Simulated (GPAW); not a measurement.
Records of electronic-structure calculations.

```json
{"subject": "Conductance along a series: an Os chain with one bond drawn out", "lattice_ang": [[9.0, 0.0, 0.0], [0.0, 9.0, 0.0], [0.0, 0.0, 32.12]], "atoms": [["Os", 0.5, 0.5, 0.0355], ["Os", 0.5, 0.5, 0.1065], ["Os", 0.5, 0.5, 0.1775], ["Os", 0.5, 0.5, 0.2484], ["Os", 0.5, 0.5, 0.3194], ["Os", 0.5, 0.5, 0.3904], ["Os", 0.5, 0.5, 0.4614], ["Os", 0.5, 0.5, 0.5386], ["Os", 0.5, 0.5, 0.6096], ["Os", 0.5, 0.5, 0.6806], ["Os", 0.5, 0.5, 0.7516], ["Os", 0.5, 0.5, 0.8225], ["Os", 0.5, 0.5, 0.8935], ["Os", 0.5, 0.5, 0.9645]], "method": "GPAW LCAO, PAW setups; Landauer transmission from Green's functions with principal layers (ASE), zero bias", "program": "GPAW 26.7.0", "settings_of_one_run": "stretch 0.2 Å, DZP basis, LDA, grid spacing 0.2 Å, smearing width 0.1 eV, energies (-3, 3, 0.075) eV, broadening 0.0001 eV, 10 k-points along the leads, period 11.4 Å, temperature 500 K, bias (0.1, 0.2, 0.5, 1, 1.5, 2) V", "cost": "9 runs, 17 min in all on 1 thread of Arm Neoverse V2, shared host (the runs of this entry)", "notes": "The geometry was built from estimated bond lengths and not relaxed, so the numbers describe this model structure. The run had no spin polarisation, so a magnetic state, which chains and small molecules with open shells often have, wasn’t tested. Spin-orbit coupling is left out, which matters for the heavy atoms here. The currents use the zero-bias T(E) throughout, which holds only while the bias is small against the distance to the nearest feature. Atomic orbitals end short of the vacuum, so tunnelling across a wide gap comes out too low.", "results": {"conductance_first_and_last_member": "5.70 and 0.0481 G₀", "largest_and_smallest": "5.70 and 0.0481 G₀"}}
```

[Logs are printed without paths, hosts, clocks, repeated set-up lines and the standing remarks that a program may print on its own settings, such as how far it seeks lower states.]

[Hosts, paths, dates, database ids (printed as entryN), source tags and the programs' standing remarks are cut or masked in the printed files.]
